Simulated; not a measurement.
# Hybrid functionals on random alloy of the tetragonal HfO2 with Si on Hf sites line, x = 0.0312 (96 atoms), part 3 of 4

What does exact exchange change in random alloy of the tetragonal HfO2 with Si on Hf sites line, x = 0.0312 (96 atoms)?

Kohn-Sham DFT, PBE, PAW (set soft_2), plane waves.

The cell: 31 Hf, 64 O and 1 Si. The host structure and its lattice constant were typed by rule, without a check against the phase diagram. Sampling is at Γ alone, for a cell whose shortest periodic width is 10 Å. Spin–orbit coupling is left out.

So far. Step 5 (Functional LDA): Forces differ from the reference by 67 meV/Å r.m.s., 13 % of their size; the pressure by -14 GPa and the gap by -0.086 eV. Step 6 (Functional PBE0): Forces differ from the reference by 56 meV/Å r.m.s., 11 % of their size; the pressure by -6.1 GPa and the gap by +2.2 eV. It took 13 min and 24 cycles; the reference's time can't be set against it, since the two runs asked for unlike analyses.

## (7) Functional PBEsol

PBEsol restores the gradient expansion of exchange for slowly varying densities and usually gives shorter bonds in solids than PBE.

This step: Kohn-Sham DFT, PBEsol, PAW (set soft_2), plane waves.

The input, input.yaml:

```yaml
crystal:
  lattice:
    - [10.13202, 0.0, 0.0]
    - [0.0, 10.13202, 0.0]
    - [0.0, 0.0, 10.4373]
  atoms:
    [... the 96 atom lines of step 2 ...]
kpoints:
  mp_grid: { grid: [1, 1, 1] }
hamiltonian:
  xc: pbesol
scf:
  occupations: { method: gaussian, width: 0.05 }
output:
  forces: true
  stress: true
  populations: true
  dos:
    method: { smearing: { sigma: 0.08 } }
    de: 0.1
    projected: { site_lists: { Hf: [Hf], O: [O], Si: [Si] } }
  eigenvalues: true
```

On the command line:

```sh
$ dft run input.yaml --threads 4 --pin off --max-ram 15872MiB --backend cpu --events-out ev --progress --plain --runs-dir out
```

Numbers of over 12 decimals in the logs are rounded to 6 here.

Log:

```text
[...]
Crystal: 96 atoms, lattice volume = 1071.471 Å³
Basis set: ecut = 420 eV, 20943 PW (Γ), exchange–correlation on 144×144×144 points (8 copies of the dense FFT grid, shifted against one another)
Bands: 717, of which v1, the nominal top of the filled ones, is band 597 counted from 1 (596 counted from 0)
Symmetry: 1 space group operations
[...]
k-points: 1
[...]
SCF iter   1: F=—  HF=-520220.175178 eV  |F-HF|=—  |Δ(HF+E_count)|=         —  Δρ=1.79e-2  dr2=3.03e0  ethr=1.77e-3  ⟨swp⟩=5.0  Hψ=2142  notcnv=0  defer=58
[...]
SCF iter   9: F=—  HF=-520219.409643 eV  |F-HF|=—  |Δ(HF+E_count)|=   5.70e-7  Δρ=8.12e-6  dr2=6.32e-7  ethr=1.32e-10  ⟨swp⟩=2.0  Hψ=1198  notcnv=0  defer=113
SCF iter  10: F=-520219.409643 eV  HF=-520219.409643 eV  |F-HF|=1.19e-8  |Δ(HF+E_count)|=   4.60e-8  Δρ=2.23e-6  dr2=5.30e-8  ethr=8.38e-12  ⟨swp⟩=10.0  Hψ=3756  notcnv=0
SCF 1 converged in 10 iterations: F = -520219.409643 eV  dr2 = 5.30e-8
[...]
SCF converged after 10 iterations
Free energy (F): -520219.409643 eV
[...]
Internal energy: -520219.409643 eV  (E = F + TS)
E sigma→0 (E₀):  -520219.409643 eV
Fermi energy:    15.657753 eV
[...]
Σ components = -520219.409643   (vs F -520219.409643, Δ=0.00e0)
--- Forces (eV/Å), atoms counted from 1 ---
  atom   1  Hf    -0.68431983     0.09187628     0.08229231
  atom   2  Hf    -0.02499933    -0.30135663     0.66909067
  atom   3  O     -0.43951268     0.30504337     0.00122702
  atom   4  O     -0.29848127    -0.52559358     0.70904289
[...]
atom  96  O     -0.17550255     0.29197373     0.21538335
  max |Σ_I F_I| component: 8.19e-6 eV/Å
--- Stress (GPa, compression-positive) ---
       -5.327128       0.178339       0.331409
        0.178339      -5.283032       0.074073
        0.331409       0.074073      -5.667124
  P = ⅓ Tr σ = -5.4258 GPa (-54.258 kbar)
--- Band table (eV) ---
[...]
--- Löwdin populations: 96 sites ---
  site symbol       q [e]
     0     Hf     24.5815
     1     Hf     24.5893
     2      O      6.6529
[...]
95      O      6.6411
  spilling = 0.002681 (of n_electrons = 1194.000000)
```

It took 40 s on 4 threads of Arm Neoverse V2, shared host; peak memory 2.1 GiB.

Forces differ from the reference by 31 meV/Å r.m.s., 6.1 % of their size; the pressure by -7.7 GPa and the gap by -0.023 eV.

## (8) Functional B3LYP

B3LYP mixes in a fifth of exact exchange at all ranges, with LYP correlation.

This step: Kohn-Sham DFT, B3LYP, PAW (set soft_2), plane waves.

input.yaml, as its differences from that of step 7:

```diff
@@ -10,3 +10,3 @@
 hamiltonian:
-  xc: pbesol
+  xc: b3lyp
 scf:
```

Log:

```text
[...]
Crystal: 96 atoms, lattice volume = 1071.471 Å³
Basis set: ecut = 420 eV, 20943 PW (Γ), exchange–correlation on 144×144×144 points (8 copies of the dense FFT grid, shifted against one another)
Bands: 717, of which v1, the nominal top of the filled ones, is band 597 counted from 1 (596 counted from 0)
Symmetry: 1 space group operations
[...]
k-points: 1
[...]
SCF iter   1: F=—  HF=-525040.144596 eV  |F-HF|=—  |Δ(HF+E_count)|=         —  Δρ=2.14e-2  dr2=3.69e0  ethr=1.77e-3  ⟨swp⟩=6.0  Hψ=2779  notcnv=0
[...]
SCF iter   5: F=—  HF=-525039.177585 eV  |F-HF|=—  |Δ(HF+E_count)|=   1.85e-3  Δρ=3.57e-4  dr2=6.59e-4  ethr=1.42e-6  ⟨swp⟩=6.0  Hψ=1561  notcnv=0  defer=6
SCF iter   6: F=-525039.177794 eV  HF=-525039.177789 eV  |F-HF|=5.10e-6  |Δ(HF+E_count)|=   2.03e-4  Δρ=1.71e-4  dr2=1.38e-4  ethr=5.52e-8  ⟨swp⟩=5.0  Hψ=1581  notcnv=0  defer=2
SCF 1 stopped early in 6 iterations: F = -525039.177794 eV  dr2 = 1.38e-4
[...]
Frozen-core exchange: fock
SCF iter   1: F=—  HF=-525008.377372 eV  |F-HF|=—  |Δ(HF+E_count)|=         —  Δρ=9.84e-3  dr2=1.28e0  ethr=1.16e-7  ⟨swp⟩=8.0  Hψ=3928  notcnv=0
[...]
SCF iter   7: F=—  HF=-525007.563974 eV  |F-HF|=—  |Δ(HF+E_count)|=   4.60e-3  Δρ=1.63e-4  dr2=3.10e-4  ethr=1.49e-8  ⟨swp⟩=5.0  Hψ=2580  notcnv=0
SCF iter   8: F=-525007.563865 eV  HF=-525007.563875 eV  |F-HF|=9.70e-6  |Δ(HF+E_count)|=   9.90e-5  Δρ=3.18e-5  dr2=1.74e-5  ethr=1.49e-8  ⟨swp⟩=4.0  Hψ=1545  notcnv=0
SCF 2 stopped early in 8 iterations: F = -525007.563865 eV  dr2 = 1.74e-5
[...]
hybrid outer 1: dexx = +4.267e-1 eV, tail = 7.57e-3 eV
Frozen-core exchange: fock
SCF iter   1: F=—  HF=-525007.548033 eV  |F-HF|=—  |Δ(HF+E_count)|=         —  Δρ=8.24e-5  dr2=3.94e-5  ethr=3.17e-6  ⟨swp⟩=13.0  Hψ=1518  notcnv=0
[...]
SCF iter   5: F=—  HF=-525007.548101 eV  |F-HF|=—  |Δ(HF+E_count)|=   1.29e-7  Δρ=2.96e-6  dr2=1.30e-7  ethr=4.76e-11  ⟨swp⟩=5.0  Hψ=1735  notcnv=0  defer=11
SCF iter   6: F=-525007.548101 eV  HF=-525007.548101 eV  |F-HF|=1.16e-9  |Δ(HF+E_count)|=   3.20e-8  Δρ=7.85e-7  dr2=8.00e-9  ethr=1.03e-11  ⟨swp⟩=4.0  Hψ=1523  notcnv=0  defer=10
SCF 3 converged in 6 iterations: F = -525007.548101 eV  dr2 = 8.00e-9
[...]
Frozen-core exchange: fock
SCF iter   1: F=—  HF=-525007.548099 eV  |F-HF|=—  |Δ(HF+E_count)|=         —  Δρ=2.53e-6  dr2=5.21e-8  ethr=2.08e-10  ⟨swp⟩=20.0  Hψ=2140  notcnv=6
[...]
SCF iter   2: F=-525007.548099 eV  HF=-525007.548099 eV  |F-HF|=9.31e-10  |Δ(HF+E_count)|=   1.71e-8  Δρ=6.16e-7  dr2=2.70e-9  ethr=1.70e-11 (applied; sched 4.14e-12)  ⟨swp⟩=3.0  Hψ=1559  notcnv=0
SCF 4 converged in 2 iterations: F = -525007.548099 eV  dr2 = 2.70e-9
[...]
Free energy (F): -525007.548099 eV
Frozen-core exchange: fock
[...]
Internal energy: -525007.548099 eV  (E = F + TS)
E sigma→0 (E₀):  -525007.548099 eV
Fermi energy:    15.646996 eV
[...]
Σ components = -525007.548099   (vs F -525007.548099, Δ=0.00e0)
--- Forces (eV/Å), atoms counted from 1 ---
  atom   1  Hf    -0.79312027     0.10439883     0.09785010
  atom   2  Hf    -0.01888533    -0.31902335     0.74095216
  atom   3  O     -0.46829647     0.33007200    -0.06064554
  atom   4  O     -0.32887534    -0.58056408     0.72311045
[...]
atom  96  O     -0.20253504     0.32522078     0.29319634
  max |Σ_I F_I| component: 3.00e-4 eV/Å
--- Stress (GPa, compression-positive) ---
        2.516003       0.185450       0.347058
        0.185450       2.566491       0.073742
        0.347058       0.073742       1.653340
  P = ⅓ Tr σ = 2.2453 GPa (22.453 kbar)
--- Band table (eV) ---
[...]
--- Löwdin populations: 96 sites ---
  site symbol       q [e]
     0     Hf     24.4072
     1     Hf     24.4159
     2      O      6.7403
[...]
95      O      6.7277
  spilling = 0.002686 (of n_electrons = 1194.000000)
```

Wall time 12 min (4 threads); peak memory 5.7 GiB; 45 min of CPU time.

Forces differ from the reference by 58 meV/Å r.m.s., 11 % of their size; the gap by +1.7 eV. It took 12 min and 22 cycles; the reference's time can't be set against it, since the two runs asked for unlike analyses.

## (9) A changed input

A doubtful change is made on purpose, to see how the program answers.

This step: Kohn-Sham DFT, PBE, PAW (set soft_2), localised support functions (tight).

input.yaml, the sections that differ from step 8:

```yaml
hamiltonian:
  xc: pbe
scf:
  occupations: { method: gaussian, width: 0.05 }
  eigensolver: { kind: { support_functions: { accuracy: tight } } }
  max_iter: 100
output:
  forces: true
# crystal, kpoints: as in step 8
```

Log:

```text
Error: YAML parse error: error: line 109 column 47: unknown variant `tight`, expected one of low, medium, high
   --> <input>:109:47
    |
107 | scf:
108 |   occupations: { method: gaussian, width: 0.05 }
109 |   eigensolver: { kind: { support_functions: { accuracy: tight } } }
    |                                               ^ unknown variant `tight`, expected one of low, medium, high
110 |   max_iter: 100
111 | output:
    |
```

Elapsed: 0.02 s, on 4 threads; peak memory 0.022 GiB.

The run ended with an error.

The program's message: “Error: YAML parse error: error: line 109 column 47: unknown variant `tight`, expected one of low, medium, high”

The fault in the input: an unknown accuracy word (support_functions.accuracy = "tight"). The fix is to type low, medium or high.

## (10) Other settings

Changed here: basis.ecutwfc = "550 eV", scf.occupations.method = "methfessel_paxton" and scf.occupations.width = 0.005.

This step: Kohn-Sham DFT, PBE, PAW (set soft_2), plane waves.

input.yaml, the sections that differ from step 9:

```yaml
scf:
  occupations: { method: methfessel_paxton, width: 0.005 }
output:
  forces: true
  stress: true
  populations: true
  dos:
    method: { smearing: { sigma: 0.1 } }
    de: 0.1
    projected: { site_lists: { Hf: [Hf], O: [O], Si: [Si] } }
  eigenvalues: true
basis:
  ecutwfc: "550 eV"
# crystal, kpoints, hamiltonian: as in step 9
```

Log:

```text
[...]
Crystal: 96 atoms, lattice volume = 1071.471 Å³
Basis set: ecut = 550 eV, 31423 PW (Γ), exchange–correlation on 160×160×160 points (8 copies of the dense FFT grid, shifted against one another)
Bands: 717, of which v1, the nominal top of the filled ones, is band 597 counted from 1 (596 counted from 0)
Symmetry: 1 space group operations
[...]
k-points: 1
[...]
SCF iter   1: F=—  HF=-524474.758093 eV  |F-HF|=—  |Δ(HF+E_count)|=         —  Δρ=4.84e-3  dr2=3.63e-1  ethr=1.77e-3  ⟨swp⟩=6.0  Hψ=2137  notcnv=0  defer=61
[...]
SCF iter   9: F=—  HF=-524474.691821 eV  |F-HF|=—  |Δ(HF+E_count)|=   1.23e-6  S|Δr|=    0.00e0  Δρ=6.69e-6  dr2=3.89e-7  ethr=1.42e-10  ⟨swp⟩=2.0  Hψ=1077  notcnv=0  defer=113
SCF iter  10: F=-524474.691821 eV  HF=-524474.691821 eV  |F-HF|=1.68e-8  |Δ(HF+E_count)|=   5.26e-8  S|Δr|=    0.00e0  Δρ=2.34e-6  dr2=5.33e-8  ethr=8.38e-12  ⟨swp⟩=10.0  Hψ=3291  notcnv=0
SCF 1 converged in 10 iterations: F = -524474.691821 eV  dr2 = 5.33e-8
[...]
SCF converged after 10 iterations
[...]
Free energy (F): -524474.691821 eV
[...]
Internal energy: -524474.691821 eV  (E = F + TS)
E sigma→0 (E₀):  -524474.691821 eV
Fermi energy:    15.825585 eV
Step filling:    the computed levels leave a gap of 2.4321 eV = 486.4 smearing widths at the electron count; against every level under it full and every level over it empty, smearing changes F+E_penalty+E_count by +0.00e0 meV and its σ→0 estimate by +0.00e0 meV
[...]
Σ components = -524474.691821   (vs F -524474.691821, Δ=0.00e0)
--- Forces (eV/Å), atoms counted from 1 ---
  atom   1  Hf    -0.70969515     0.10822319     0.09235954
  atom   2  Hf    -0.00950884    -0.32183409     0.70595258
  atom   3  O     -0.45493026     0.31997316    -0.05555344
  atom   4  O     -0.31826597    -0.54869320     0.67916121
[...]
atom  96  O     -0.17003516     0.29747233     0.27274624
  max |Σ_I F_I| component: 1.14e-5 eV/Å
--- Stress (GPa, compression-positive) ---
        2.403472       0.195515       0.357592
        0.195515       2.449316       0.084072
        0.357592       0.084072       1.862418
  P = ⅓ Tr σ = 2.2384 GPa (22.384 kbar)
--- Band table (eV) ---
[...]
--- Löwdin populations: 96 sites ---
  site symbol       q [e]
     0     Hf     24.5434
     1     Hf     24.5514
     2      O      6.6735
[...]
95      O      6.6618
  spilling = 0.002594 (of n_electrons = 1194.000000)
```

Elapsed: 52 s, on 4 threads; peak memory 2.9 GiB.

Forces differ from the reference by 0.53 meV/Å r.m.s., 0.10 % of their size; the energy by -4.4 meV/atom.

## (11) All settings compared

Each row is set against the plane-wave reference (Kohn-Sham DFT, PBE, PAW (set soft_2), plane waves; r.m.s. force component 0.516 eV/Å). Energies are set beside the reference only for runs with its functional, potentials and electron count. Times are for 4 threads of Arm Neoverse V2, shared host. The reference's time includes grids, which some other runs skip.

| run | Δ force, r.m.s. (meV/Å) | share of r.m.s. force (%) | Δ energy (meV/atom) | Δ pressure (GPa) | Δ gap (eV) | cycles | time | host memory (GiB) |
| --- | --- | --- | --- | --- | --- | --- | --- | --- |
| reference | - | - | - | - | - | 10 | 42 s | 2.1 |
| functional HSE06 | 54.6 | 10.6 | - | -6.19 | 1.41 | 20 | 12 min | 5.7 |
| functional r2SCAN (500 eV) | 45.2 | 8.77 | - | -5.92 | 0.502 | 10 | 71 s | 3.8 |
| functional LDA | 67.1 | 13.0 | - | -14.0 | -0.0861 | 10 | 40 s | 2.0 |
| functional PBE0 | 56.2 | 10.9 | - | -6.11 | 2.16 | 24 | 13 min | 5.7 |
| functional PBEsol | 31.2 | 6.05 | - | -7.66 | -0.0226 | 10 | 40 s | 2.1 |
| functional B3LYP | 57.8 | 11.2 | - | 0.0074 | 1.69 | 22 | 12 min | 5.7 |
| basis.ecutwfc = "550 eV", scf.occupations.method = "methfessel_paxton" and scf.occupations.width = 0.005 | 0.533 | 0.103 | -4.45 | 6.0e-4 | 6.0e-4 | 10 | 52 s | 2.9 |

## (12) The reference in detail

With the settings judged, the reference run is read for its physics.

Neighbours are counted within 2.82 Å (O-Hf), 2.16 Å (O-Si).

Length of the force by element and coordination:

| element | coordination | atoms | mean length of the force (eV/Å) | spread | least | most |
| --- | --- | --- | --- | --- | --- | --- |
| Hf | all | 31 | 0.79 | 0.263 | 0.293 | 1.32 |
| O | all | 64 | 0.693 | 0.616 | 0.0648 | 3.03 |
| O | 3 | 4 | 0.525 | 0.181 | 0.375 | 0.825 |
| O | 4 | 60 | 0.704 | 0.633 | 0.0648 | 3.03 |
| Si | all | 1 | 0.472 | 0 | 0.472 | 0.472 |

Löwdin charges by element and coordination (they lack the spilled electrons, 0.032 e an atom on average):

| element | coordination | atoms | mean charge (e) | spread | least | most |
| --- | --- | --- | --- | --- | --- | --- |
| Hf | all | 31 | 1.45 | 0.0066 | 1.44 | 1.46 |
| O | all | 64 | -0.677 | 0.0077 | -0.696 | -0.660 |
| O | 3 | 4 | -0.678 | 0.0029 | -0.680 | -0.673 |
| O | 4 | 60 | -0.677 | 0.0079 | -0.696 | -0.660 |
| Si | all | 1 | 1.36 | 0 | 1.36 | 1.36 |

States in the cell by windows of 1 eV, zero at the Fermi level; the larger projections on atomic orbitals stand beside the total:

| from (eV) | to (eV) | total | O p | Hf d |
| --- | --- | --- | --- | --- |
| -10 | -9 | 0.0 | 0.0 | 0.0 |
| -9 | -8 | 1.9 | 1.0 | 0.2 |
| -8 | -7 | 0.2 | 0.1 | 0.0 |
| -7 | -6 | 13.6 | 9.1 | 3.0 |
| -6 | -5 | 77.7 | 55.8 | 18.7 |
| -5 | -4 | 68.3 | 51.6 | 11.1 |
| -4 | -3 | 86.1 | 72.6 | 9.1 |
| -3 | -2 | 64.7 | 56.0 | 6.4 |
| -2 | -1 | 71.4 | 66.3 | 3.4 |
| -1 | 1 | 0.0 | 0.0 | 0.0 |
| 1 | 2 | 2.0 | 0.8 | 0.3 |
| 2 | 3 | 0.0 | 0.0 | 0.0 |
| 3 | 4 | 26.3 | 1.7 | 23.3 |
| 4 | 5 | 97.7 | 12.3 | 80.6 |

The curve was stored every 0.100 eV, coarse against its broadening of 0.08 eV, so these counts are rough.

Between -26 and -10 eV lie 562 more states.

The stored curve holds about 946 of the 1194 electrons; the rest, give or take the few that broadening carries across the Fermi level, lie in deeper levels below its range.

The levels nearest the highest filled one (over half full), pooled over k-points and spins:

| level less the highest filled one (eV) | occupation |
| --- | --- |
| -0.114 | 2 |
| -0.0828 | 2 |
| -0.0445 | 2 |
| -0.035 | 2 |
| -0.0025 | 2 |
| 0 | 2 |
| 2.43 | 0 |
| 4.61 | 0 |
| 4.63 | 0 |
| 4.95 | 0 |
| 4.96 | 0 |
| 4.98 | 0 |

Valence density in the ac plane at fractional y = 0.623, with atoms of Hf and Si within 0.2 Å of it. It is the smooth field of the valence electrons, not physical close to the nuclei.

Ten steps, logarithmic in the rise over the least value, from '_' (0 e/Å³) to '@' (28 e/Å³), each cell a mean:
```
________......__....________________....::--::....______
________............________________..==####**::..______
________....____....________________::**@@@@%%==..______
________....____....________________::**%%@@##--..______
________............________________..--++++==..________
__________________________________....__....____..______
::::..________________....::--::....______________....::
##**--..______________..==####**--..______________..==**
@@%%++..______________::**@@@@%%==..______________::**@@
@@%%==..______________::++%%@@##==..______________::++%%
++==::..______________..::==++==::..______________..::++
........__________________......__..__________________..
________....::--::....______________....::--::....______
________..==####++::..______________..==####**--..______
________--##@@@@%%==..______________::**@@@@%%==..______
________::**%%@@##--..______________::++%%@@##==..______
________..--++++==..________________..--++++==::..______
______....__....____..______________..__..........______
::::....______________....::::....________________....::
##**--..______________..==**##++::..______________..==**
@@%%++..______________::**@@@@%%==..______________::**@@
@@##==..______________::**%%@@##==..______________::++%%
++==::..______________..--++**==::..______________..--++
........________________........__..____________....__..
```
Columns run along a (10.1 Å), rows up along c (10.4 Å). Atoms in or near the plane, at fractional coordinates: Hf at (0.25, 0.38), Hf at (0.00, 0.12), Si at (0.25, 0.87), Hf at (0.00, 0.62), Hf at (0.75, 0.38), Hf at (0.50, 0.12), Hf at (0.75, 0.88), Hf at (0.50, 0.63).

(Part 3 of 4 ends here.)

[Logs are printed without paths, hosts, clocks, repeated set-up lines and the standing remarks that a program may print on its own settings, such as how far it seeks lower states.]

[Hosts, paths, dates, database ids (printed as entryN), source tags and the programs' standing remarks are cut or masked in the printed files.]
